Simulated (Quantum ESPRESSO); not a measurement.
Computed results, one entry a study.

```cif
data_nbsi3
_symmetry_space_group_name_H-M 'Pm-3m'
_symmetry_Int_Tables_number 221
_cell_length_a 3.8277
_cell_length_b 3.8277
_cell_length_c 3.8277
_cell_angle_alpha 90.000
_cell_angle_beta 90.000
_cell_angle_gamma 90.000
_cell_volume 56.08
loop_
_atom_site_label
_atom_site_type_symbol
_atom_site_symmetry_multiplicity
_atom_site_Wyckoff_symbol
_atom_site_fract_x
_atom_site_fract_y
_atom_site_fract_z
_atom_site_occupancy
Nb1 Nb 1 a 0.00000 0.00000 0.00000 1
Si1 Si 3 c 0.00000 0.50000 0.50000 1
_calc_subject 'NbSi3 (Pm-3m): zone-centre phonons'
_calc_method 'DFT LDA, scalar-relativistic, plane waves, JTH PAW pseudopotentials'
_calc_program 'Quantum ESPRESSO 7.5'
_calc_settings_of_one_run 'cutoff 40 Ry, 8×8×8 k-mesh, Marzari-Vanderbilt occupations, smearing width 0.02 Ry, response threshold 1.00e-18, q point (0, 0, 0)'
_calc_notes 'The structure was built from a prototype and need not be the compound’s stable phase. These are harmonic frequencies at zero temperature: anharmonic shifts and linewidths and thermal expansion are left out. In a metal the frequencies hang on the k mesh and the smearing, most of all near Kohn anomalies. The runs are without spin polarisation, although the cell has an odd electron count or an open d or f shell, so a magnetic state was not tested.'
_calc_space_group_after_relaxation 'Pm-3m'
_calc_volume_per_atom '14.0 Å³'
_calc_highest_optical_zone_centre_mode_no_lo_to_term '272.4 cm⁻¹'
_calc_lowest_optical_zone_centre_mode '-76.9 cm⁻¹'
_calc_imaginary_optical_modes_at_the_zone_centre_no_q_mesh_in_this_session 'yes'
```

Wall times in the study that this comes from, which may hold more runs than are used here (LDA, NbSi3, 4 atoms, cutoff 40 Ry), on shared hosts:

| program | run | k-mesh | hardware | runs | wall time |
| --- | --- | --- | --- | --- | --- |
| Quantum ESPRESSO's pw.x | SCF | 6×6×6 | 4 MPI ranks of Arm Neoverse V2 | 1 | 3 s |
| Quantum ESPRESSO's pw.x | cell relaxation | 8×8×8 | 4 MPI ranks of Arm Neoverse V2 | 1 | 44 s |
| Quantum ESPRESSO's pw.x | SCF | 8×8×8 | 4 MPI ranks of Arm Neoverse V2 | 1 | 9.2 s |
| Quantum ESPRESSO's ph.x | phonons by linear response | 8×8×8 | 4 MPI ranks of Arm Neoverse V2 | 1 | 2.8 min |
| Quantum ESPRESSO's dynmat.x | zone-centre modes, IR and Raman | 8×8×8 | 1 thread of Arm Neoverse V2 | 2 | 0.47 s each |
| Quantum ESPRESSO's dynmat.x | zone-centre modes, IR and Raman (altered settings) | 8×8×8 | 1 thread of Arm Neoverse V2 | 1 | 0.47 s |

Each time is that of one step. Some steps read the files of earlier runs, which need not all be listed here.

[Host names and launcher messages were left out of these logs when they were recorded.]

[Logs are printed without paths, hosts, clocks, repeated set-up lines and the standing remarks that a program may print on its own settings, such as how far it seeks lower states.]

[Hosts, paths, dates, database ids (printed as entryN), source tags and the programs' standing remarks are cut or masked in the printed files.]
